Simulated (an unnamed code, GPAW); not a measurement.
# 2H-NbSSe under Y2NS2 MXene, AA in an electric field, part 3 of 4

How does 2H-NbSSe under Y2NS2 MXene, AA screen a perpendicular field?

GPAW 26.7.0 and the unnamed code; unnamed-code plane waves; layer without images along its normal, relaxation of atoms and in-plane cell, with D3(BJ) dispersion; PAW set soft_1 (the session's first sound run).

So far, dipole along the normal (e·Å): step 3 (the slab's potential) -0.0929; step 4 (In a field) -0.249.

## (5) In a field

Level of this step: GPAW, PAW setups; slab in vacuum (GPAW).

run.py reads:

```python
import json
import numpy as np
from ase import Atoms
from gpaw import GPAW, PW
from gpaw.external import ConstantElectricField

slab = Atoms(
    ['Se', 'Nb', 'S', 'S', 'Y', 'N', 'Y', 'S'],
    positions=[
        [0.00000, 2.08581, 7.00000],
        [0.00000, -0.00000, 8.63638],
        [0.00000, 2.08581, 9.96372],
        [0.00000, 2.08581, 12.08061],
        [1.80636, 1.04290, 13.85289],
        [-0.00000, -0.00000, 14.94796],
        [0.00000, 2.08581, 16.63124],
        [1.80636, 1.04290, 18.09300]],
    cell=[[3.61272, 0.0, 0.0], [-1.80636, 3.12871, 0.0], [0.0, 0.0, 25.093]],
    pbc=[True, True, False])

slab.calc = GPAW(mode=PW(500), xc='PBE', kpts={'size': (9, 9, 1), 'gamma': True},
                 occupations={'name': 'fermi-dirac', 'width': 0.05}, nbands='160%',
                 convergence={'density': 1e-05}, maxiter=200,
                 poissonsolver={'dipolelayer': 'xy'},
                 external=ConstantElectricField(-0.1, [0, 0, 1]),
                 symmetry={'tolerance': 1e-3}, txt='slab.txt')
result = {}
energy = slab.get_potential_energy()
fermi = slab.calc.get_fermi_level()
v = slab.calc.get_electrostatic_potential().mean((0, 1)) - fermi
n = slab.calc.get_pseudo_density().mean((0, 1))
L = slab.cell[2, 2]
z = np.arange(len(v)) * L / len(v)
low, high = slab.positions[:, 2].min(), slab.positions[:, 2].max()
below, above = np.interp([low - 4.8, high + 4.8], z, v)
slopes = [np.interp(x, z, np.gradient(v, z)) for x in (low - 4.8, high + 4.8)]
eps = np.array([[slab.calc.get_eigenvalues(k, s) for k in range(len(slab.calc.get_ibz_k_points()))]
                for s in range(slab.calc.get_number_of_spins())]) - fermi
top, bottom = eps[eps < 0].max(), eps[eps > 0].min()
dipole = slab.get_dipole_moment()[2]
print(f'energy {energy:.4f} eV, Fermi level {fermi:.4f} eV, dipole {dipole:.5f} e A')
print(f'potential 4.8 A off the faces, from the Fermi level: lower {below:.4f} eV, upper {above:.4f} eV')
print(f'slope of the potential there: lower {slopes[0]:.5f}, upper {slopes[1]:.5f} eV/A')
print(f'nearest levels on the mesh: {top:.4f} and {bottom:.4f} eV')
print('magnetic moment', round(slab.get_magnetic_moment(), 3))
result.update(energy=energy, fermi=fermi, dipole=dipole, below=below, above=above, slopes=slopes, edges=[top, bottom],
              z=z.tolist(), v=v.tolist(), n=n.tolist(), positions=slab.positions.tolist(),
              forces=slab.get_forces(apply_constraint=False).tolist(), moments=slab.get_magnetic_moments().tolist())
json.dump(result, open('result.json', 'w'))
```

Launch:

```sh
> OMP_NUM_THREADS=1 OPENBLAS_NUM_THREADS=1 python run.py
```

What it wrote:

```text
energy -53.1359 eV, Fermi level 1.4673 eV, dipole -0.17099 e A
potential 4.8 A off the faces, from the Fermi level: lower 4.4673 eV, upper 7.2044 eV
slope of the potential there: lower -0.00026, upper 0.00023 eV/A
nearest levels on the mesh: -0.2837 and 0.2917 eV
magnetic moment 0.0
```

This step gave:

```yaml
dipole_along_the_normal: -0.1710 e·Å
levels_nearest_the_fermi_level_on_the_mesh: -0.2837, 0.2917 eV from the Fermi level
potential_below_the_slab_the_applied_field_s_own_ramp_left_out: 4.467 eV from the Fermi level
potential_above_the_slab_the_applied_field_s_own_ramp_left_out: 7.204 eV from the Fermi level
```

Electrostatic potential energy of an electron (without an applied field's), less the Fermi level, planar mean against z:

```
z (Å)  electrostatic potential energy of an electron (without an applied field's), less the Fermi level, planar mean (eV)
  0.0                                                                                                                5.84
  0.5                                                                                                                4.47
  1.0                                                                                                                4.47
  1.5                                                                                                                4.47
  2.0                                                                                                                4.47
  2.5                                                                                                                4.47
  3.0                                                                                                                4.47
  3.5                                                                                                                4.47
  4.0                                                                                                                4.46
  4.5                                                                                                                4.44
  5.0                                                                                                                4.35
  5.5                                                                                                                3.96
  6.0                                                                                                                2.20
  6.5                                                                                                               -4.93
  7.0                                                                                                               -16.8
  7.5                                                                                                               -7.36
  8.0                                                                                                               -7.02
  8.5                                                                                                               -16.7
  9.0                                                                                                               -13.4
  9.5                                                                                                               -9.32
 10.0                                                                                                               -15.3
 10.5                                                                                                               -3.55
 11.0                                                                                                                1.24
 11.5                                                                                                               -1.93
 12.0                                                                                                               -13.2
 12.5                                                                                                               -6.30
 13.0                                                                                                               -3.92
 13.5                                                                                                               -12.6
 14.0                                                                                                               -16.1
 14.5                                                                                                               -7.54
 15.0                                                                                                               -8.47
 15.5                                                                                                               -1.11
 16.0                                                                                                               -5.37
 16.5                                                                                                               -15.6
 17.0                                                                                                               -11.1
 17.5                                                                                                               -4.76
 18.0                                                                                                               -12.0
 18.5                                                                                                               -2.78
 19.0                                                                                                                4.93
 19.5                                                                                                                6.75
 20.0                                                                                                                7.11
 20.5                                                                                                                7.19
 21.0                                                                                                                7.20
 21.5                                                                                                                7.20
 22.0                                                                                                                7.20
 22.5                                                                                                                7.20
 23.0                                                                                                                7.20
 23.5                                                                                                                7.20
 24.0                                                                                                                7.20
 24.5                                                                                                                7.20
 25.0                                                                                                                6.21
```

Force by atom:

```
atom  x (eV/Å)  y (eV/Å)  z (eV/Å)   size
 Se1     0.000     0.000    -0.082  0.082
 Nb2     0.000     0.000    -0.089  0.089
  S3     0.000     0.000    -0.127  0.127
  S4     0.000     0.000     0.108  0.108
  Y5     0.000     0.000     0.003  0.003
  N6     0.000     0.000     0.002  0.002
  Y7     0.000     0.000     0.078  0.078
  S8     0.000     0.000     0.084  0.084
```

The dipole is now -0.171 e Å, against -0.093 in the run without a field.

## (6) Field on

run.py, as its differences from that of step 5:

```diff
@@ -24,3 +24,3 @@
                  poissonsolver={'dipolelayer': 'xy'},
-                 external=ConstantElectricField(-0.1, [0, 0, 1]),
+                 external=ConstantElectricField(-0.05, [0, 0, 1]),
                  symmetry={'tolerance': 1e-3}, txt='slab.txt')
```

What it wrote:

```text
energy -53.1284 eV, Fermi level 1.4537 eV, dipole -0.13205 e A
potential 4.8 A off the faces, from the Fermi level: lower 4.7956 eV, upper 6.9094 eV
slope of the potential there: lower -0.00025, upper 0.00025 eV/A
nearest levels on the mesh: -0.2871 and 0.2950 eV
magnetic moment 0.0
```

Table of electrostatic potential energy of an electron (without an applied field's), less the Fermi level, planar mean by z:

z (Å), electrostatic potential energy of an electron (without an applied field's), less the Fermi level, planar mean (eV) and a bar from the least value:
```
      0.0        5.9 #############################
      0.5        4.8 ###########################
      1.0        4.8 ###########################
      1.5        4.8 ###########################
      2.0        4.8 ###########################
      2.5        4.8 ###########################
      3.0        4.8 ###########################
      3.5        4.8 ###########################
      4.0        4.8 ###########################
      4.5        4.8 ###########################
      5.0        4.7 ###########################
      5.5        4.3 ###########################
      6.0        2.5 ########################
      6.5       -4.6 ###############
      7.0      -16.6 
      7.5       -7.1 ############
      8.0       -6.8 ############
      8.5      -16.5 
      9.0      -13.2 ####
      9.5       -9.2 #########
     10.0      -15.1 ##
     10.5       -3.4 #################
     11.0        1.3 #######################
     11.5       -1.9 ###################
     12.0      -13.2 ####
     12.5       -6.3 #############
     13.0       -3.9 ################
     13.5      -12.6 #####
     14.0      -16.1 #
     14.5       -7.6 ###########
     15.0       -8.6 ##########
     15.5       -1.2 ####################
     16.0       -5.5 ##############
     16.5      -15.7 #
     17.0      -11.3 #######
     17.5       -5.0 ###############
     18.0      -12.2 ######
     18.5       -3.0 #################
     19.0        4.6 ###########################
     19.5        6.5 #############################
     20.0        6.8 ##############################
     20.5        6.9 ##############################
     21.0        6.9 ##############################
     21.5        6.9 ##############################
     22.0        6.9 ##############################
     22.5        6.9 ##############################
     23.0        6.9 ##############################
     23.5        6.9 ##############################
     24.0        6.9 ##############################
     24.5        6.9 ##############################
     25.0        6.1 #############################
```

## (7) Field on

run.py, as its differences from that of step 6:

```diff
@@ -24,3 +24,3 @@
                  poissonsolver={'dipolelayer': 'xy'},
-                 external=ConstantElectricField(-0.05, [0, 0, 1]),
+                 external=ConstantElectricField(0.05, [0, 0, 1]),
                  symmetry={'tolerance': 1e-3}, txt='slab.txt')
```

What it wrote:

```text
energy -53.1191 eV, Fermi level 1.4266 eV, dipole -0.05417 e A
potential 4.8 A off the faces, from the Fermi level: lower 5.4528 eV, upper 6.3196 eV
slope of the potential there: lower -0.00024, upper 0.00029 eV/A
nearest levels on the mesh: -0.2934 and 0.3015 eV
magnetic moment 0.0
```

The electrostatic potential energy of an electron (without an applied field's), less the Fermi level, planar mean oscillates, so the rows of the table below give means over windows of 1.72 Å about each position, cut where the curve ends. Its maxima inside the range that stand out by 2 % of the span (Å: eV): 7.7: -4.47, 9.4: -8.30, 11.1: 1.55, 12.8: -3.25, 14.6: -7.42, 15.5: -1.42, 17.5: -5.31. Its minima: 7.0: -16.1, 8.6: -17.2, 9.9: -15.3, 12.1: -13.8, 13.8: -17.4, 14.9: -9.40, 16.6: -16.9, 18.0: -13.0.

Electrostatic potential energy of an electron (without an applied field's), less the Fermi level, planar mean against z; means over each step:

```
z (Å)  electrostatic potential energy of an electron (without an applied field's), less the Fermi level, planar mean (eV)
 0.86                                                                                                                5.50
 2.58                                                                                                                5.45
 4.30                                                                                                                5.41
 6.02                                                                                                               0.235
 7.74                                                                                                               -10.3
 9.46                                                                                                               -12.3
11.18                                                                                                               -2.86
12.90                                                                                                               -8.59
14.62                                                                                                               -9.52
16.34                                                                                                               -9.67
18.06                                                                                                               -6.24
19.78                                                                                                                5.80
21.50                                                                                                                6.32
23.22                                                                                                                6.32
24.94                                                                                                                6.27
```

## (8) In a field

run.py, as its differences from that of step 7:

```diff
@@ -24,3 +24,3 @@
                  poissonsolver={'dipolelayer': 'xy'},
-                 external=ConstantElectricField(0.05, [0, 0, 1]),
+                 external=ConstantElectricField(0.1, [0, 0, 1]),
                  symmetry={'tolerance': 1e-3}, txt='slab.txt')
```

What it wrote:

```text
energy -53.1174 eV, Fermi level 1.4132 eV, dipole -0.01514 e A
potential 4.8 A off the faces, from the Fermi level: lower 5.7821 eV, upper 6.0242 eV
slope of the potential there: lower -0.00024, upper 0.00031 eV/A
nearest levels on the mesh: -0.2962 and 0.3044 eV
magnetic moment 0.0
```

The dipole is now -0.0151 e Å, against -0.093 in the run without a field.

## (9) Field on

run.py, as its differences from that of step 8:

```diff
@@ -24,3 +24,3 @@
                  poissonsolver={'dipolelayer': 'xy'},
-                 external=ConstantElectricField(0.1, [0, 0, 1]),
+                 external=ConstantElectricField(0.2, [0, 0, 1]),
                  symmetry={'tolerance': 1e-3}, txt='slab.txt')
```

What it wrote:

```text
energy -53.1198 eV, Fermi level 1.3868 eV, dipole 0.06296 e A
potential 4.8 A off the faces, from the Fermi level: lower 6.4411 eV, upper 5.4327 eV
slope of the potential there: lower -0.00024, upper 0.00035 eV/A
nearest levels on the mesh: -0.3013 and 0.3100 eV
magnetic moment 0.0
```

The electrostatic potential energy of an electron (without an applied field's), less the Fermi level, planar mean oscillates, so the rows of the table below give means over windows of 1.72 Å about each position, cut where the curve ends. Its maxima inside the range that stand out by 2 % of the span (Å: eV): 1.5: 6.44, 7.7: -3.76, 9.4: -7.83, 11.1: 1.78, 12.8: -3.27, 14.6: -7.68, 15.5: -1.80, 17.5: -5.96. Its minima: 7.0: -15.2, 8.6: -16.7, 9.9: -14.9, 12.1: -13.7, 13.8: -17.6, 14.9: -9.70, 16.6: -17.5, 18.0: -13.8.

Electrostatic potential energy of an electron (without an applied field's), less the Fermi level, planar mean against z; means over each step:

```
z (Å)  electrostatic potential energy of an electron (without an applied field's), less the Fermi level, planar mean (eV)
 0.86                                                                                                                6.39
 2.58                                                                                                                6.44
 4.30                                                                                                                6.40
 6.02                                                                                                                1.16
 7.74                                                                                                               -9.63
 9.46                                                                                                               -11.8
11.18                                                                                                               -2.65
12.90                                                                                                               -8.62
14.62                                                                                                               -9.78
16.34                                                                                                               -10.2
18.06                                                                                                               -6.97
19.78                                                                                                                4.92
21.50                                                                                                                5.43
23.22                                                                                                                5.43
24.94                                                                                                                5.49
```

The dipole is now 0.0630 e Å, against -0.093 in the run without a field.

(Continued in part 4 of 4.)

[Logs are printed without paths, hosts, clocks, repeated set-up lines and the standing remarks that a program may print on its own settings, such as how far it seeks lower states.]

[Hosts, paths, dates, database ids (printed as entryN), source tags and the programs' standing remarks are cut or masked in the printed files.]
